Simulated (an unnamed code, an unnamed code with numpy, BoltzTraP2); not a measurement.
# Band extrema and thermoelectric coefficients of CsKH2 (invented, alpha-NaFeO2 type), part 4 of 4

How do electrons and holes move in CsKH2 (invented, alpha-NaFeO2 type)? Find the band edges, their curvature and the transport coefficients against doping.

unnamed code; DFT LDA, scalar-relativistic, plane waves, PAW.

So far, gap on the ground-state mesh (eV): step 2 (a first look on a coarse mesh) 2.06; step 3 (relaxation) 2.08; step 4 (tighter thresholds) 2.08; step 5 (bands over the whole zone) 2.08.

## 8. The same bands in BoltzTraP2

A public code on the same bands checks the own sums.

This step: DFT LDA, scalar-relativistic, plane waves, PAW; rigid bands, constant relaxation time (BoltzTraP2 26.3.1).

Started as:

```
btp2 -vv -n 2 interpolate -m 8 -e -0.11 -E 0.11 boltztrap.boltztrap
btp2 -vv -n 2 integrate interpolation.bt2 300:1000:300
```

Numbers of over 12 decimals in the logs are rounded to 6 here.

The log of the run:

```text
[... loader messages cut ...]
INFO    │ successfully loaded a VASP calculation
INFO    │ Fermi energy: 0.164569
INFO    │ Number of independent second-order linear response tensors: 2
INFO    │ Nvalence (before BANDANA) = 20.0
INFO    │ BANDANA output
INFO    │ 8 0.041408 0.103440 True
INFO    │ 9 0.079808 0.128167 True
INFO    │ 10 0.200973 0.265248 True
INFO    │ 11 0.259210 0.320035 True
INFO    │ Nvalence (after BANDANA chops off low and high lying bands) = 4.0
INFO    │ there are 580 irreducible k points in the input
INFO    │ 4640 irreducible k points have been requested
INFO    │ 12 unique rotations
INFO    │ 55680 total k points in the sphere
INFO    │ 4853 irreducible k points have been generated
INFO    │ the interpolation took 1.54 s
INFO    │ about to save the results to <dir>
INFO    │ saving the results took 0.12 s
INFO    │ successfully loaded a BT2 calculation
INFO    │ Fermi energy: 0.164569
INFO    │ sucessfully loaded interpolation.bt2
INFO    │ rebuilding the bands took 0.662 s
INFO    │ computing the DOS took 0.449 s
INFO    │ smoothing the DOS took 0.000539 s
INFO    │ Temperatures: [300. 600. 900.]
INFO    │ Fermi level from DFT: 0.164569
INFO    │ Refined Fermi level: 0.164584
INFO    │ Intrinsic chemical potential for each T: [0.16458401 0.16458401 0.16458401]
INFO    │ Chemical potentials: [0.06775181 0.06822647 0.06870114 0.06917581 0.06965048 0.07012515
INFO    │  ...
INFO    │ computing the FD moments took 0.112 s
INFO    │ trace output file: interpolation.trace
INFO    │ conductivity/seebeck output file: interpolation.condtens
INFO    │ Hall coefficient output file: interpolation.halltens
INFO    │ JSON output file: interpolation.btj
```

Wall time 5.9 s (2 threads of Arm Neoverse V2, shared host); peak memory 0.71 GiB; 6.6 s of CPU time.

Resolved: 1.6 or more steps of the interpolation mesh to the thermal or Fermi wavevector, and some 400 points in the thermal shell; interpolated between the rows of .condtens and .halltens to the stated doping; y agrees with x. Transport, by row:

```
T (K)  doping (cm^-3, + holes)  mu - E_VBM (eV)  S x (uV/K)  S z (uV/K)  sigma/tau x (1/(Ω m s))  sigma/tau z (1/(Ω m s))  kappa_e/tau x (W/(m K s))  kappa_e/tau z (W/(m K s))  R_H xyz, B along z (cm³/C)  resolved by the mesh
  300                 -1.00e21            2.276       -39.8       -37.6                  5.89e19                  3.36e19                    4.19e14                    2.36e14                    -0.00621                   yes
  300                 -3.00e20            2.124       -75.5       -78.9                  1.91e19                  1.07e19                    1.31e14                    7.41e13                     -0.0208                   yes
  300                 -1.00e20            2.046      -130.3      -131.5                  6.65e18                  3.65e18                    4.24e13                    2.38e13                     -0.0624                   yes
  300                 -3.00e19            1.993      -216.1      -214.3                  2.03e18                  1.12e18                    1.19e13                    6.82e12                      -0.207                   yes
  300                 -1.00e19            1.958        -306      -301.3                  6.77e17                  3.79e17                    3.82e12                    2.24e12                      -0.624                   yes
  300                 -1.00e18            1.896      -502.3      -495.9                  6.75e16                  3.82e16                    3.75e11                    2.23e11                       -6.26                   yes
  300                  1.00e18           0.0734         474       460.3                  2.42e16                  7.14e16                    1.81e11                    4.22e11                        6.26                   yes
  300                  1.00e19           0.0094       282.4       267.6                  2.41e17                  7.05e17                    1.88e12                    4.26e12                       0.625                   yes
  300                  3.00e19          -0.0283       202.6       184.2                  7.15e17                  2.06e18                    6.02e12                    1.31e13                       0.207                   yes
  300                  1.00e20          -0.0856       148.7       114.3                  2.36e18                  6.26e18                    2.26e13                    4.41e13                      0.0613                   yes
  300                  3.00e20          -0.1521       132.8        83.4                  7.50e18                  1.47e19                    6.21e13                    1.09e14                      0.0196                   yes
  300                  1.00e21          -0.2348        85.4        60.8                  2.60e19                  3.33e19                    1.75e14                    2.34e14                     0.00556                   yes
  600                 -1.00e21            2.266       -77.3       -70.7                  5.81e19                  3.25e19                    7.94e14                    4.09e14                    -0.00623                   yes
  600                 -3.00e20            2.105      -137.6      -138.4                  1.87e19                  1.05e19                    2.39e14                    1.29e14                     -0.0208                   yes
  600                 -1.00e20            2.012      -212.7      -214.3                  6.41e18                  3.57e18                    7.81e13                    4.30e13                     -0.0624                   yes
  600                 -3.00e19            1.936      -308.5      -309.5                  1.95e18                  1.08e18                    2.30e13                    1.28e13                      -0.208                   yes
  600                 -1.00e19            1.875      -400.9      -401.5                  6.51e17                  3.62e17                    7.62e12                    4.26e12                      -0.624                   yes
  600                 -1.00e18            1.754      -598.2      -598.7                  6.52e16                  3.63e16                    7.57e11                    4.25e11                       -6.25                   yes
  600                  1.00e18           0.2196         658       596.5                  2.41e16                  5.25e16                    4.39e11                    6.95e11                        5.95                   yes
  600                  1.00e19           0.0989       462.5       400.7                  2.42e17                  5.19e17                    4.36e12                    6.91e12                       0.594                   yes
  600                  3.00e19           0.0387       373.7       311.5                  7.24e17                  1.52e18                    1.28e13                    2.04e13                       0.197                   yes
  600                  1.00e20          -0.0335       286.6       224.4                  2.42e18                  4.69e18                    4.01e13                    6.37e13                      0.0586                   yes
  600                  3.00e20          -0.1094       218.5       162.9                  7.30e18                  1.20e19                    1.04e14                    1.62e14                      0.0191                   yes
  600                  1.00e21          -0.2083       145.7       112.3                  2.38e19                  2.99e19                    2.84e14                    3.83e14                     0.00559                   yes
  900                 -1.00e21            2.249      -111.1       -97.9                  5.70e19                  3.08e19                    1.11e15                    5.16e14                    -0.00624                   yes
  900                 -3.00e20            2.073      -185.3        -180                  1.81e19                  1.01e19                    3.36e14                    1.65e14                     -0.0208                   yes
  900                 -1.00e20             1.96      -268.4      -265.1                  6.18e18                  3.44e18                    1.11e14                    5.57e13                     -0.0625                   yes
  900                 -3.00e19            1.856      -367.6      -364.8                  1.87e18                  1.04e18                    3.32e13                    1.68e13                      -0.209                   yes
  900                 -1.00e19            1.768      -460.9      -458.2                  6.25e17                  3.47e17                    1.10e13                    5.60e12                      -0.626                   yes
  900                 -1.00e18            1.588      -658.6        -656                  6.26e16                  3.48e16                    1.10e12                    5.59e11                       -6.26                   yes
  900                  1.00e18           0.4116       750.1       693.1                  2.25e16                  3.65e16                    4.19e11                    6.54e11                         5.8                   yes
  900                  1.00e19           0.2324       552.4       495.7                  2.25e17                  3.63e17                    4.17e12                    6.50e12                        0.58                   yes
  900                  3.00e19           0.1459       459.2       403.2                  6.73e17                  1.08e18                    1.24e13                    1.92e13                       0.193                   yes
  900                  1.00e20           0.0481       359.8       306.5                  2.23e18                  3.45e18                    3.96e13                    6.12e13                      0.0577                   yes
  900                  3.00e20          -0.0474       274.2       227.6                  6.62e18                  9.42e18                    1.09e14                    1.64e14                      0.0191                   yes
  900                  1.00e21          -0.1664       185.9       155.3                  2.10e19                  2.56e19                    3.07e14                    4.27e14                     0.00562                   yes
```

Where its mesh resolves the carriers it lies within 2 µV/K of the own sums, in the mean over directions.

## 9. Transport again, with the gap or the interpolation changed

Another number of star functions tests whether the interpolation has settled.

This step: DFT LDA, scalar-relativistic, plane waves, PAW (unnamed code with numpy post-processing).

This step gave:

- hole density-of-states mass at 300 K: 0.787 m_e, all valleys

Mean of the diagonal. Table of Seebeck coefficient by n-type doping:

```
n-type doping (cm^-3)  300 K (μV/K)  600 K (μV/K)  900 K (μV/K)
               1.0e17          -699          -797          -856
               1.0e18          -501          -599          -658
               3.0e18          -407          -505          -564
               1.0e19          -305          -402          -460
               3.0e19          -216          -310          -367
               1.0e20          -131          -214          -268
               3.0e20         -76.7          -138          -184
               1.0e21         -38.7         -75.1          -107
```

Mean of the diagonal. The Seebeck coefficient by p-type doping:

```
p-type doping (cm^-3)  300 K (μV/K)  600 K (μV/K)  900 K (μV/K)
               1.0e17           670           835           929
               1.0e18           472           637           731
               3.0e18           379           543           636
               1.0e19           280           442           533
               3.0e19           197           352           440
               1.0e20           135           265           342
               3.0e20           116           199           258
               1.0e21            77           135           176
```

Settings: bands on 18×18×18 points, 671 star functions (1 a point), sums on 72×72×72; no shift of the gap.

For p-type 1e18 cm⁻³ at 900 K the Seebeck coefficient goes from 731 to 731 µV/K.

## 10. A request that does not fit

In this try the input is made faulty on purpose, to show what that does.

An input tried on the way.

This step: DFT LDA, scalar-relativistic, plane waves, PAW (unnamed code).

input.yaml

```yaml
crystal:
  lattice:
    - [2.0240506638, 1.1685861956, 6.8085142384]
    - [-2.0240506638, 1.1685861956, 6.8085142384]
    - [0.0, -2.3371723912, 6.8085142384]
  atoms:
    - { symbol: K, position: [1.0, 0.0, 0.0] }
    - { symbol: Cs, position: [0.5, 0.5, 0.5] }
    - { symbol: H, position: [0.2593434928, 0.2593434928, 0.2593434928] }
    - { symbol: H, position: [0.7406565072, 0.7406565072, 0.7406565072] }
kpoints:
  mp_grid: { grid: [10, 10, 10] }
hamiltonian:
  xc: lda
scf:
  occupations: { method: fixed }
output:
  forces: true
  stress: true
  eigenvalues: true
phonons:
  method: dfpt
  qmesh: [2, 2, 2]
  carrier_mobility: {}
```

Started as:

```
dft run input.yaml --threads 2 --pin off --max-ram 5120MiB --backend cpu --events-out ev --progress --plain --runs-dir out
```

The log of the run:

```text
Error: invalid value for `phonons.carrier_mobility`: set with method: dfpt — the carriers' mobility is built on the displaced supercells of the finite-displacement method alone, not yet on the responses; remove carrier_mobility or use method: fd, without the keys that are dfpt's alone (method's entry in the input reference names them)
```

The job ended after 0.02 s (2 threads; peak memory 0.031 GiB).

The program refused the input before any cycle.

The program's message: “Error: invalid value for `phonons.carrier_mobility`: set with method: dfpt — the carriers' mobility is built on the displaced supercells of the finite-displacement method alone, not yet on the respons …”

The fault put into the input: carrier mobility asked with linear response; it is built on displaced supercells, so the method must be fd.

## 11. Summary of results

| Item | Value |
| --- | --- |
| gap | 1.981 eV, indirect |
| valence-band maximum | Γ |
| conduction-band minimum | F |
| electron masses (mₑ) | 0.365, 0.425, 0.791 |
| electron valleys | 3 |
| hole masses (mₑ) | 0.352, 1.08, 1.08 |
| Seebeck coefficient at 300 K, n-type 1e19 cm⁻³ (x, y, z) | -305, -305, -304 µV/K |
| Seebeck coefficient at 300 K, p-type 1e19 cm⁻³ (x, y, z) | 282, 282, 269 µV/K |

What this shows: CsKH2 (invented, alpha-NaFeO2 type) has an indirect gap of 1.98 eV at this level, from Γ to F, with conductivity masses of 0.47 mₑ (from the curvature) for electrons and 0.64 mₑ for holes. The conduction valley is anisotropic: its heaviest mass is 2.2 times its lightest. A second conduction valley lies only 0.115 eV higher and fills at high doping or temperature. At 1e20 cm⁻³ and 300 K the power factor over τ is larger for electrons, by a factor of 1.6; equal relaxation times are assumed, which favours heavy bands. BoltzTraP2 and the finer own interpolation differ by 0 µV/K in the median over 36 shared points, 1 at most. Between 1e17 and 1e18 cm⁻³ the Seebeck coefficient of holes falls by 198 µV/K, the (k/e) ln 10 = 198 µV/K a decade of a non-degenerate gas. At 300 K and 1e18 cm⁻³ the holes give a Lorenz number of 2.16e-8 V²/K², against 1.86e-8 for one parabolic band: non-parabolic or further bands raise it, and so does an edge that the interpolation resolves poorly, so the value is rough. Semilocal functionals usually give gaps that are too small, and light masses that are too light along with them. Spin–orbit coupling is left out, which can shift and split bands of the heavier elements. The structure was built on a prototype and is not known to exist; its stability against other structures was not tested.

[Launcher and loader lines and one remark on files are left out of these logs.]

[Logs are printed without paths, hosts, clocks, repeated set-up lines and the standing remarks that a program may print on its own settings, such as how far it seeks lower states.]

[Hosts, paths, dates, database ids (printed as entryN), source tags and the programs' standing remarks are cut or masked in the printed files.]
